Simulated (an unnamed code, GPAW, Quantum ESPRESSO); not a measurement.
**Simulated XPS, UPS and emission spectra of SnSe2**

Aim: the valence spectrum of SnSe2 from He I to hard X-rays, and which orbitals make each feature.

Main program and level: unnamed code, Quantum ESPRESSO 7.5 and GPAW 26.7.0; DFT, PBEsol, plane-wave PAW, default files, scalar-relativistic, in the first sound run; inputs show where later runs differ.

## 1. The starting structure

The structure is trigonal, space group P-3m1 (No. 164). Conventional cell: a = 3.811 Å, b = 3.811 Å, c = 6.136 Å, α = 90.00°, β = 90.00°, γ = 120.00°. Nearest to Sn lie 6 Se at 2.68 Å. Nearest to Se lie 3 Sn at 2.68 Å. Farther neighbours and most contacts between anions are not listed.

## 2. Self-consistent run, DOS and bands

First the ground state, then the DOS by atom and shell, which the cross sections turn into spectra. The DOS is taken on a denser mesh than the density.

Contents of input.yaml:

```yaml
crystal:
  lattice:
    - [3.811, 0.0, 0.0]
    - [-1.9055, 3.3004228138, 0.0]
    - [0.0, 0.0, 6.136]
  atoms:
    - { symbol: Sn, position: [0.0, 0.0, 0.0] }
    - { symbol: Se, position: [0.6666666667, 0.3333333333, 0.751] }
    - { symbol: Se, position: [0.3333333333, 0.6666666667, 0.249] }
kpoints:
  mp_grid: { grid: [12, 12, 4] }
  band_path:
    path:
      - [[0.0, 0.0, 0.0], [0.5, 0.0, 0.0], [0.333333, 0.333333, 0.0], [0.0, 0.0, 0.0], [0.0, 0.0, 0.5], [0.5, 0.0, 0.5], [0.333333, 0.333333, 0.5], [0.0, 0.0, 0.5]]
      - [[0.5, 0.0, 0.5], [0.5, 0.0, 0.0]]
      - [[0.333333, 0.333333, 0.5], [0.333333, 0.333333, 0.0]]
    npoints: 10
scf:
  occupations: { method: fermi_dirac, width: 0.02 }
  n_extra_bands: 10
hamiltonian:
  xc: pbesol
  pseudopotentials: { kind: paw }
output:
  forces: true
  stress: true
  dos:
    projected: true
    de: 0.05
    e_range: [-28, 12]
    nscf_kmesh: { grid: [18, 18, 8] }
  fatbands: true
  write_density: true
  write_potential: true
  elf: true
  volumetric_format: npy
```

Launch:

```sh
$ dft run input.yaml --threads 2 --pin off --max-ram 6144MiB --backend cpu --events-out ev --progress --plain --runs-dir out
```

Numbers of over 12 decimals in the logs are rounded to 6 here.

What it wrote:

```text
scf.n_extra_bands = 10 over 23 filled bands (N_el = 46.0): the run solves 33 bands
Engine: dft, aarch64-unknown-linux-gnu
Pseudopotentials: kind: paw
Pseudopotential: Sn, paw, valence charge 14, recommended cutoff 420 eV (normal), Sn.paw
Pseudopotential: Se, paw, valence charge 16, recommended cutoff 420 eV (normal), Se.paw
Functional definition: PBEsol
  exchange = pbesol_x
  correlation = pbesol_c
Crystal: 3 atoms, lattice volume = 77.178 Å³
Basis set: ecut = 420 eV, 1485 PW (Γ), exchange–correlation on 54×54×90 points (8 copies of the dense FFT grid, shifted against one another)
Bands: 33, of which v1, the nominal top of the filled ones, is band 23 counted from 1 (22 counted from 0)
Symmetry: 12 space group operations
Space group: P-3m1 (ITA 164), of the structure as read, at distance tolerance 4.3e-5 Å
k-points: 69 of 576
Non-local potential: Sn, projectors of the file, l = 0: 2, l = 1: 2, l = 2: 2, l = 3: 2
Non-local potential: Se, projectors of the file, l = 0: 2, l = 1: 2, l = 2: 3, l = 3: 1
PAW form: soft (Blöchl's): semilocal exchange-correlation on the pseudo side does not see the compensation charge
PAW frozen core: Sn, regenerated for the run's functional, and the local potential with it (the file was generated under x = pbe(κ = 0.804, μ = 0.219515), c = pbe(β = 0.066725))
PAW frozen core: Se, regenerated for the run's functional, and the local potential with it (the file was generated under x = pbe(κ = 0.804, μ = 0.219515), c = pbe(β = 0.066725))
PAW one-centre angular grid: Sn, 590 points (default); XC on 64 Gauss nodes
PAW one-centre angular grid: Se, 590 points (default); XC on 64 Gauss nodes
Initial density: superposition of atomic densities (neutral atoms: chi_scale 0, normalization atom), corrected by the library's trained network
Initial wavefunctions: pseudopotential atomic-orbital guess
Functional: x = pbesol(κ = 0.804, μ = 0.123457), c = pbesol(β = 0.046)
SCF iter   1: F=—  HF=-16799.187741 eV  |F-HF|=—  |Δ(HF+E_count)|=         —  Δρ=2.23e-3  dr2=3.64e-3  ethr=1.77e-3  ⟨swp⟩=6.3  Hψ=10405  notcnv=0  defer=29
preconditioner: auto → Resta (q_TF=auto, 2.503 Å⁻¹)  ε∞=2.3  [insulator: Δε(μ)=0.702 eV  Ē_g=18.882 eV  σ=0.020 eV  W_gap=1.00  n_scr=22 (ndim 8)  ℏωp=21.6 eV  f_vac=0.080  D(μ)=0.00/eV (n_scr^D=0)  ε∞_Penn≈2.3]
SCF iter   2: F=—  HF=-16799.184692 eV  |F-HF|=—  |Δ(HF+E_count)|=   3.05e-3  Δρ=1.11e-3  dr2=8.28e-4  ethr=7.90e-6  ⟨swp⟩=3.0  Hψ=4810  notcnv=0  defer=304
SCF iter   3: F=—  HF=-16799.184654 eV  |F-HF|=—  |Δ(HF+E_count)|=   3.79e-5  Δρ=3.27e-4  dr2=6.36e-5  ethr=1.80e-6  ⟨swp⟩=2.0  Hψ=3254  notcnv=0  defer=304
SCF iter   4: F=—  HF=-16799.184663 eV  |F-HF|=—  |Δ(HF+E_count)|=   8.92e-6  Δρ=1.22e-4  dr2=9.91e-6  ethr=1.38e-7  ⟨swp⟩=2.0  Hψ=2868  notcnv=0  defer=304
SCF iter   5: F=—  HF=-16799.184671 eV  |F-HF|=—  |Δ(HF+E_count)|=   8.63e-6  Δρ=2.19e-5  dr2=7.31e-7  ethr=2.15e-8  ⟨swp⟩=2.0  Hψ=2434  notcnv=0  defer=304
SCF iter   6: F=—  HF=-16799.184672 eV  |F-HF|=—  |Δ(HF+E_count)|=   3.63e-7  Δρ=9.00e-6  dr2=1.02e-7  ethr=2.17e-10  ⟨swp⟩=13.7  Hψ=18228  notcnv=0
SCF iter   7: F=-16799.184672 eV  HF=-16799.184672 eV  |F-HF|=1.71e-8  |Δ(HF+E_count)|=   1.10e-7  Δρ=2.72e-6  dr2=7.17e-9  ethr=2.17e-10  ⟨swp⟩=9.2  Hψ=12632  notcnv=0
SCF 1 converged in 7 iterations: F = -16799.184672 eV  dr2 = 7.17e-9
  greatest PAW one-centre occupation: 1.000 electrons in one spin orbital (limit 2), on the Se atom at site 2 (counted from 0), in its partial waves of l = 2
NSCF: frozen V_eff on 93 k-points
NSCF: frozen V_eff on 266 k-points
SCF converged after 7 iterations
Free energy (F): -16799.184672 eV
Harris-Foulkes:  -16799.184672 eV  (|F-HF|=1.71e-8)
Internal energy: -16799.184672 eV  (E = F + TS)
E sigma→0 (E₀):  -16799.184672 eV
Fermi energy:    8.384581 eV
--- Per-component energies (eV) ---
  E_band       = -864.138380
  E_kinetic    = 426.649231
  E_local      = -6108.105033  (includes V_loc(G=0)·N_el)
  E_nonlocal   = -1214.513857
  E_hartree    = 3125.447139
  E_xc         = -585.251659
  E_vxc        = -292.655305  (∫ρ·V_xc dr)
  E_paw        = -7805.516383  (= ΣΔE_a)
  E_vpaw       = 73.591987  (= ΣTr[D̂ρ^β])
  E_aug_tail   = -0.001230  (compensation charges beyond the density's cutoff)
  E_ewald      = -4640.194622
  E_core_change = 2.301741  (= ΣΔE_core)
  E_smearing   = -0.000000  (= −TS)
  E_closure    = 0.000000  (closes the sum)
  Σ components = -16799.184672   (vs F -16799.184672, Δ=0.00e0)
--- Forces (eV/Å), atoms counted from 1 ---
  atom   1  Sn    -0.00000000     0.00000000     0.00000000
  atom   2  Se    -0.00000000    -0.00000000    -0.60504820
  atom   3  Se     0.00000000     0.00000000     0.60504820
  max |Σ_I F_I| component: 1.11e-16 eV/Å
--- Stress (GPa, compression-positive) ---
        1.865913       0.000000      -0.000000
        0.000000       1.865913       0.000000
       -0.000000       0.000000       3.765121
  P = ⅓ Tr σ = 2.4990 GPa (24.990 kbar)
--- Band table (eV; the first three rows and the last of 69) ---
  k-point 0: bands = [... 19 lower, 7.2903, 7.6020, 7.6020, 7.9886, 8.9948, 10.8348, 12.5808, 12.5808, ... 6 higher]
  k-point 1: bands = [... 19 lower, 7.2377, 7.2377, 7.6862, 7.6862, 9.8758, 10.8418, 12.4405, 12.4405, ... 6 higher]
  k-point 2: bands = [... 19 lower, 7.2001, 7.2001, 7.7565, 7.7565, 10.3909, 10.8031, 12.3077, 12.3077, ... 6 higher]
  k-point 68: bands = [... 19 lower, 3.7371, 4.2367, 7.6195, 7.6195, 10.5108, 12.6531, 12.6531, 14.1686, ... 6 higher]
```

Run time: 22 s. Hardware: 2 threads of Arm Neoverse V1, shared host; peak memory 0.6 GiB; 43 s of CPU time.

In the SCF lines HF is the Harris–Foulkes energy and dr2 the Hartree energy of the density residual, in eV; the loop may stop once dr2 is under the threshold and the program's other checks hold. Hψ counts applications of the Hamiltonian.

Numbers from this step:

| Quantity | Value |
| --- | --- |
| free energy | -16799.1847 eV |
| Fermi energy | 8.385 eV |
| symmetry operations | 12 |
| pressure | 2.499 GPa |
| gap on the k-mesh | 0.7046 eV |
| zero of energy | valence-band maximum |
| share of occupied states in no projected shell | 0.0048 of the occupied states in the window |
| gap on the path | 0.6571 eV |
| least direct gap on the path | 1.006 eV |
| valence top on path | 0 eV |

Electronic bands along the path, in eV, zero at the valence-band maximum; v1 is the highest filled band, c1 the lowest empty one:

| point | v4 | v3 | v2 | v1 | c1 | c2 | c3 | c4 |
| --- | --- | --- | --- | --- | --- | --- | --- | --- |
| Γ | -0.74 | -0.43 | -0.43 | -0.04 | 0.96 | 2.80 | 4.55 | 4.55 |
| halfway | -2.41 | -2.05 | -0.26 | -0.17 | 1.91 | 3.82 | 5.33 | 5.60 |
| M | -2.98 | -2.74 | -1.27 | -0.34 | 1.06 | 3.66 | 5.30 | 5.40 |
| halfway | -3.39 | -2.94 | -1.33 | -1.28 | 1.47 | 5.18 | 5.19 | 6.37 |
| K | -3.79 | -3.42 | -1.59 | -1.59 | 1.33 | 6.57 | 6.57 | 7.14 |
| halfway | -3.50 | -1.47 | -1.32 | -0.19 | 2.13 | 4.86 | 5.04 | 5.63 |
| Γ | -0.74 | -0.43 | -0.43 | -0.04 | 0.96 | 2.80 | 4.55 | 4.55 |
| halfway | -0.80 | -0.80 | -0.35 | -0.35 | 1.84 | 2.81 | 4.41 | 4.41 |
| A | -0.83 | -0.83 | -0.28 | -0.28 | 2.36 | 2.77 | 4.27 | 4.27 |
| halfway | -1.90 | -1.81 | -1.48 | -0.46 | 1.62 | 4.38 | 5.62 | 5.69 |
| L | -2.57 | -2.05 | -0.89 | -0.74 | 0.77 | 4.12 | 4.72 | 5.71 |
| halfway | -3.65 | -2.82 | -0.66 | -0.46 | 1.69 | 4.55 | 5.22 | 5.56 |
| H | -4.30 | -3.80 | -0.41 | -0.41 | 2.48 | 4.62 | 4.62 | 6.13 |
| halfway | -2.85 | -1.95 | -0.98 | -0.87 | 2.17 | 4.45 | 5.74 | 5.86 |
| A | -0.83 | -0.83 | -0.28 | -0.28 | 2.36 | 2.77 | 4.27 | 4.27 |
| jump to L | -2.57 | -2.05 | -0.89 | -0.74 | 0.77 | 4.12 | 4.72 | 5.71 |
| halfway | -2.66 | -2.60 | -0.86 | -0.54 | 0.70 | 3.87 | 5.53 | 5.81 |
| M | -2.98 | -2.74 | -1.27 | -0.34 | 1.06 | 3.66 | 5.30 | 5.40 |
| jump to H | -4.30 | -3.80 | -0.41 | -0.41 | 2.48 | 4.62 | 4.62 | 6.13 |
| halfway | -4.08 | -3.62 | -1.00 | -1.00 | 1.86 | 5.50 | 5.50 | 6.66 |
| K | -3.79 | -3.42 | -1.59 | -1.59 | 1.33 | 6.57 | 6.57 | 7.14 |

Of the projections kept (Sn s, Sn p, Se s, Se p, not projected), the largest for each band there; the rest of the weight can lie on other orbitals:

| point | v4 | v3 | v2 | v1 | c1 | c2 | c3 | c4 |
| --- | --- | --- | --- | --- | --- | --- | --- | --- |
| Γ | Se p 0.79 | Se p 0.98 | Se p 0.98 | Se p 0.91 | Sn s 0.43 | Sn p 0.68 | Sn p 0.75 | Sn p 0.75 |
| M | Se p 0.80 | Se p 0.68 | Se p 0.92 | Se p 0.98 | Se p 0.59 | Sn p 0.62 | not projected 0.93 | Sn p 0.60 |
| K | Se p 0.61 | Se p 0.63 | Se p 0.98 | Se p 0.98 | Se p 0.62 | Sn p 0.49 | Sn p 0.49 | Sn p 0.60 |
| Γ | Se p 0.79 | Se p 0.98 | Se p 0.98 | Se p 0.91 | Sn s 0.43 | Sn p 0.68 | Sn p 0.75 | Sn p 0.75 |
| A | Se p 0.81 | Se p 0.81 | Se p 0.97 | Se p 0.97 | Se p 0.51 | Sn p 0.66 | Sn p 0.76 | Sn p 0.76 |
| L | Se p 0.66 | Se p 0.67 | Se p 0.94 | Se p 0.99 | Se p 0.61 | Sn p 0.47 | Sn p 0.38 | not projected 0.98 |

The DOS has structure finer than the step of the table below, so its rows give means over 2 eV, whole bins alone (the curve runs from -22.7 to 9.86 eV). Peaks (eV: height): total -21.1: 60.0, -11.8: 8.70; Se 4p -2.7: 1.94, -0.4: 4.94, 2.2: 1.19, 5.3: 0.939; Se 4s -11.8: 7.75; Sn 5p -4.4: 0.636, -2.7: 0.642, 4.5: 1.46, 5.3: 1.81; Sn 5s -13.8: 0.195, -11.8: 0.204, -7.3: 1.37, 2.2: 0.661.

The DOS by E, zero at the valence-band maximum; means over each step; values in states/eV/cell:

| E (eV) | total | Se 4p | Se 4s | Sn 5p | Sn 5s | Sn 4d |
| --- | --- | --- | --- | --- | --- | --- |
| -16 | 0 | 0 | 0 | 0 | 0 | 0 |
| -14 | 0.391 | 0.0179 | 0.251 | 0.0444 | 0.0774 | 2.5e-4 |
| -12 | 1.61 | 0.0204 | 1.31 | 0.217 | 0.0452 | 0.00958 |
| -10 | 0 | 0 | 0 | 0 | 0 | 0 |
| -8 | 0.449 | 0.161 | 0.0321 | 7.4e-4 | 0.253 | 4.3e-4 |
| -6 | 0.554 | 0.199 | 0.114 | 0.00230 | 0.235 | 3.6e-4 |
| -4 | 1.42 | 0.930 | 0.0526 | 0.409 | 0.00939 | 0.00181 |
| -2 | 2.09 | 1.66 | 0.0463 | 0.335 | 0.0174 | 0.00400 |
| 0 | 1.55 | 1.45 | 0.0108 | 0.0349 | 0.0270 | 0.00584 |
| 2 | 0.943 | 0.548 | 0.0106 | 0.0383 | 0.303 | 4.8e-4 |
| 4 | 1.15 | 0.259 | 0.0870 | 0.663 | 0.00638 | 1.2e-4 |
| 6 | 2.65 | 0.578 | 0.0496 | 0.953 | 0.00886 | 1.7e-4 |
| 8 | 1.24 | 0.0370 | 0.00362 | 0.0557 | 0.00350 | 0 |

Simulated valence spectra by photon energy, shown to 13 eV, since a deeper line would dwarf them at some energies; the 100 % can be that line's tail at the edge; this run's widths, added to any smearing of the DOS itself: Gaussian 0.6 eV, Lorentzian 0.05 eV. Table of intensity by binding energy, zero at the valence-band maximum; values in % of the maximum within 13 eV:

| binding energy (eV) | 21.2 eV | 100 eV | 1486.7 eV | 8047.8 eV |
| --- | --- | --- | --- | --- |
| -1.0 | 0.507 | 0.182 | 0.390 | 0.133 |
| -0.5 | 2.09 | 0.650 | 1.50 | 0.480 |
| 0.0 | 31.9 | 9.41 | 22.3 | 6.91 |
| 0.5 | 97.3 | 29.0 | 68.5 | 21.5 |
| 1.0 | 83.3 | 25.5 | 59.8 | 19.8 |
| 1.5 | 54.8 | 17.0 | 40.0 | 13.9 |
| 2.0 | 44.4 | 14.4 | 33.6 | 12.7 |
| 2.5 | 55.3 | 18.3 | 42.9 | 17.0 |
| 3.0 | 52.9 | 17.7 | 41.4 | 16.8 |
| 3.5 | 37.6 | 13.2 | 30.3 | 12.8 |
| 4.0 | 33.4 | 11.9 | 27.2 | 11.7 |
| 4.5 | 31.2 | 11.0 | 25.6 | 11.1 |
| 5.0 | 9.41 | 3.93 | 8.33 | 4.05 |
| 5.5 | 3.78 | 5.67 | 7.37 | 6.25 |
| 6.0 | 8.39 | 13.6 | 17.5 | 15.4 |
| 6.5 | 8.95 | 15.1 | 19.4 | 17.7 |
| 7.0 | 12.6 | 19.5 | 25.8 | 23.8 |
| 7.5 | 11.0 | 16.0 | 21.7 | 20.0 |
| 8.0 | 1.15 | 1.68 | 2.27 | 2.05 |
| 8.5 | 0.158 | 0.299 | 0.370 | 0.284 |
| 9.0 | 0.0959 | 0.250 | 0.289 | 0.211 |
| 9.5 | 0.0707 | 0.270 | 0.296 | 0.220 |
| 10.0 | 0.0560 | 0.343 | 0.362 | 0.286 |
| 10.5 | 0.0462 | 0.535 | 0.550 | 0.471 |
| 11.0 | - | 1.83 | 1.83 | 1.75 |
| 11.5 | - | 36.4 | 36.1 | 36.1 |
| 12.0 | - | 98.6 | 98.7 | 98.7 |
| 12.5 | - | 57.9 | 59.6 | 59.6 |

Maxima picked by a test of local sharpness, so broad peaks and shoulders can be missing; peaks within 0.45 eV of a curve's cut are left out. Valence peaks, by row:

| photon energy (eV) | binding energy (eV) | height (% of the maximum within 13 eV) | main shell | its share (%) |
| --- | --- | --- | --- | --- |
| 21.2 | 7.218 | 14.62 | Se 4p | 99.63 |
| 21.2 | 4.268 | 35.16 | Se 4p | 86.39 |
| 21.2 | 2.718 | 57.91 | Se 4p | 90.76 |
| 21.2 | 0.6181 | 100 | Se 4p | 99.13 |
| 100 | 21.22 | 1640 | Sn 4d | 99.92 |
| 100 | 11.97 | 100 | Se 4s | 95.27 |
| 100 | 7.218 | 21.78 | Sn 5s | 61.41 |
| 100 | 4.268 | 12.35 | Se 4p | 67.05 |
| 100 | 2.718 | 19.19 | Se 4p | 74.66 |
| 100 | 0.6181 | 30 | Se 4p | 90.07 |
| 1487 | 21.22 | 1466 | Sn 4d | 99.88 |
| 1487 | 11.97 | 100 | Se 4s | 92.33 |
| 1487 | 7.218 | 29.25 | Sn 5s | 51.55 |
| 1487 | 4.268 | 28.67 | Se 4p | 71.69 |
| 1487 | 2.718 | 44.99 | Se 4p | 79.05 |
| 1487 | 0.6181 | 70.65 | Se 4p | 94.94 |
| 8048 | 21.22 | 188.4 | Sn 4d | 99.31 |
| 8048 | 11.97 | 100 | Se 4s | 95.78 |
| 8048 | 7.218 | 27.03 | Sn 5s | 73.05 |
| 8048 | 4.268 | 12.3 | Se 4p | 50.55 |
| 8048 | 2.718 | 17.99 | Se 4p | 59.78 |
| 8048 | 0.6181 | 22.45 | Se 4p | 90.38 |

Shapes are the site's partial DOS without matrix elements, which overweights lines from ligand s bands. Intensity against emission energy less the core level's binding energy, zero at the valence-band maximum; read off at these points; values in % of the unpolarised maximum:

| emission energy less the core level's binding energy (eV) | Se K-beta valence | Se K-beta valence, E along x | Se K-beta valence, E along y | Se K-beta valence, E along z | Se L3-N1 |
| --- | --- | --- | --- | --- | --- |
| -22.0 | 1.03 | 1.01 | 1.01 | 1.07 | 0.708 |
| -21.0 | 1.25 | 1.23 | 1.23 | 1.29 | 1.22 |
| -20.0 | 1.10 | 1.08 | 1.08 | 1.14 | 0.800 |
| -19.0 | 1.08 | 1.06 | 1.06 | 1.14 | 0.940 |
| -18.0 | 1.18 | 1.15 | 1.15 | 1.25 | 1.27 |
| -17.0 | 1.36 | 1.31 | 1.31 | 1.45 | 1.88 |
| -16.0 | 1.63 | 1.56 | 1.56 | 1.78 | 3.13 |
| -15.0 | 2.09 | 1.95 | 1.95 | 2.36 | 6.53 |
| -14.0 | 2.89 | 2.61 | 2.61 | 3.43 | 22.1 |
| -13.0 | 3.68 | 3.41 | 3.41 | 4.23 | 53.2 |
| -12.0 | 4.04 | 3.89 | 3.89 | 4.34 | 99.4 |
| -11.0 | 4.48 | 4.49 | 4.49 | 4.47 | 25.6 |
| -10.0 | 5.76 | 5.94 | 5.94 | 5.39 | 7.91 |
| -9.0 | 8.56 | 9.12 | 9.12 | 7.44 | 4.24 |
| -8.0 | 14.7 | 16.2 | 16.2 | 11.7 | 4.11 |
| -7.0 | 22.7 | 24.1 | 24.1 | 19.8 | 8.13 |
| -6.0 | 28.0 | 27.4 | 27.4 | 29.4 | 9.08 |
| -5.0 | 39.9 | 40.6 | 40.6 | 38.6 | 4.57 |
| -4.0 | 60.1 | 61.4 | 61.4 | 57.3 | 4.59 |
| -3.0 | 78.9 | 78.2 | 78.2 | 80.3 | 4.48 |
| -2.0 | 91.4 | 87.6 | 87.6 | 99.2 | 3.40 |
| -1.1 | 99.9 | 91.9 | 91.9 | 116 | 2.44 |
| -1.0 | 99.8 | 91.5 | 91.5 | 117 | 2.35 |
| 0.0 | 72.1 | 65.1 | 65.1 | 85.9 | 1.10 |
| 1.0 | 34.5 | 31.3 | 31.3 | 40.8 | 0.534 |

Broadened DOS, unweighted empty DOS against E, zero at the valence-band maximum; read off at these points:

| E (eV) | broadened DOS, unweighted empty DOS (states/eV/cell) |
| --- | --- |
| -0.94 | 0 |
| -0.64 | 0 |
| -0.34 | 7.3e-6 |
| -0.14 | 1.6e-4 |
| -0.04 | 6.1e-4 |
| 0.16 | 0.00590 |
| 0.46 | 0.0687 |
| 0.76 | 0.302 |
| 0.96 | 0.547 |
| 1.26 | 0.964 |
| 1.56 | 1.35 |
| 1.86 | 1.54 |
| 2.06 | 1.46 |
| 2.36 | 0.853 |
| 2.66 | 0.231 |
| 2.96 | 0.102 |
| 3.16 | 0.145 |
| 3.46 | 0.315 |
| 3.76 | 0.734 |
| 4.06 | 1.37 |
| 4.26 | 1.77 |
| 4.56 | 2.05 |
| 4.86 | 2.16 |
| 5.16 | 2.73 |
| 5.36 | 2.99 |
| 5.46 | 2.99 |
| 5.66 | 2.83 |
| 5.96 | 2.59 |
| 6.26 | 2.59 |
| 6.46 | 2.57 |
| 6.76 | 2.13 |
| 7.06 | 1.32 |
| 7.36 | 0.843 |
| 7.56 | 0.844 |
| 7.86 | 1.20 |
| 8.16 | 1.48 |
| 8.46 | 1.40 |
| 8.66 | 1.52 |
| 8.96 | 1.97 |
| 9.26 | 2.31 |

Valence density in the ac plane at fractional y = 0.000, with atoms of Sn within 0.2 Å of it. It is the smooth field of the valence electrons, not physical close to the nuclei.

Ten steps, logarithmic in the rise over the least value, from '0' (0 e/Å³) to '9' (15 e/Å³), each cell a mean:
```
98642111112478
76532111112357
44322111122234
22212222222222
11111222221111
00111222221100
00011122211000
00001111110000
00000011100000
00000000000000
00000000000000
00000000000000
00000001000000
00000111110000
00001112111000
00011222211100
11111222221111
22112222221122
43222222222233
66432111112356
98632111112468
99642111112579
```
Columns run along a (3.8 Å), rows up along c (6.1 Å). Atoms in or near the plane, at fractional coordinates: Sn at (0.00, 0.00).

Electrostatic potential energy in the ac plane at fractional y = 0.000, with atoms of Sn within 0.2 Å of it. With pseudopotentials it is smooth inside the atoms' cores, unlike the true potential.

Ten even steps from '_' (-10 eV) to '@' (25 eV), each cell a mean:
```
@@@@::__--++++++++==::__++@@
**--__..--++++++++==--__..==
____..--==++++++++++==::____
::::--==++++======++++==--::
====++++++========++++++++==
++++++++++++======++++++++++
********++++====++++++******
**********++++++++++********
****************************
****************************
****************************
****************************
****************************
**********++++++++**********
********++++++++++++++******
++++++++++++======++++++++++
++++++++++========++++++++++
::--====++++======++++==----
____..--==++++++++++==--..__
--..__..==++++++++==--____::
@@%%..__--++++++++==::__==@@
@@@@--__::==++++++==..__**@@
```
Columns run along a (3.8 Å; values clipped at the 3rd and 97th percentile), rows up along c (6.1 Å). Atoms in or near the plane, at fractional coordinates: Sn at (0.00, 0.00).

(Part 1 of 8 ends here.)

[Logs are printed without paths, hosts, clocks, repeated set-up lines and the standing remarks that a program may print on its own settings, such as how far it seeks lower states.]

[Hosts, paths, dates, database ids (printed as entryN), source tags and the programs' standing remarks are cut or masked in the printed files.]

[Maps of the electrostatic potential energy from the unnamed code leave out the sawtooth potential of an applied field or a dipole correction, so their vacuum need not be flat; work functions include it.]

[Peak lists hold at most the 14 tallest peaks of each spectrum; further lines can be left out.]
